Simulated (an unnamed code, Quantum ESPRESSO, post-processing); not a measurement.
Entries from a set of simulations; values are calculated unless marked as measured.

```xyz
15
Lattice="7.500 0.000 0.000 0.000 7.500 0.000 0.000 0.000 37.399" Properties=species:S:1:pos:R:3 subject="Ballistic transmission: Pd chain with one atom pushed 0.5 Å aside at constant bond length" method="plane-wave DFT, PBE, GBRV ultrasoft pseudopotentials (and 3 further levels or steps)" program="Quantum ESPRESSO 7.5, the unnamed code and post-processing" settings_of_one_run="cutoff 34 Ry, smearing, Marzari-Vanderbilt smearing, smearing width 0.01 Ry, SCF threshold 1.00e-7 Ry, gbrv-pbe-1.5 potentials, 1×1×3 k-mesh, mpi ranks 4, pools 1, omp threads 1" notes="The program’s warnings: large negative density. The geometry is as built, not relaxed, and the leads are short. The chain ran without spin polarisation; chains of d metals can be magnetic." conductance_from_t_at_the_fermi_level_a_cell="3.90 G₀" lead_channels_per_spin="4.00" the_same_conductance_by_dft="3.90 G₀"
Pd    3.750    3.750    0.000
Pd    3.750    3.750    2.500
Pd    3.750    3.750    5.000
Pd    3.750    3.750    7.500
Pd    3.750    3.750   10.000
Pd    3.750    3.750   12.500
Pd    3.750    3.750   15.000
Pd    4.250    3.750   17.449
Pd    3.750    3.750   19.899
Pd    3.750    3.750   22.399
Pd    3.750    3.750   24.899
Pd    3.750    3.750   27.399
Pd    3.750    3.750   29.899
Pd    3.750    3.750   32.399
Pd    3.750    3.750   34.899
```

Measured cost of this study's runs, whether or not they are used above (PBE, Pd, 15 atoms), on shared hosts:

| program | run | k-mesh | cutoff | hardware | wall time |
| --- | --- | --- | --- | --- | --- |
| unnamed code | SCF and transmission | 1×1×4 | 420 eV | 4 threads of Arm Neoverse N1 | 2.6 min |

Each time is that of one step. Some steps read the files of earlier runs, which need not all be listed here.

[Logs are printed without paths, hosts, clocks, repeated set-up lines and the standing remarks that a program may print on its own settings, such as how far it seeks lower states.]

[Hosts, paths, dates, database ids (printed as entryN), source tags and the programs' standing remarks are cut or masked in the printed files.]

[Maps of the electrostatic potential energy from the unnamed code leave out the sawtooth potential of an applied field or a dipole correction, so their vacuum need not be flat; planar profiles and work functions include it.]
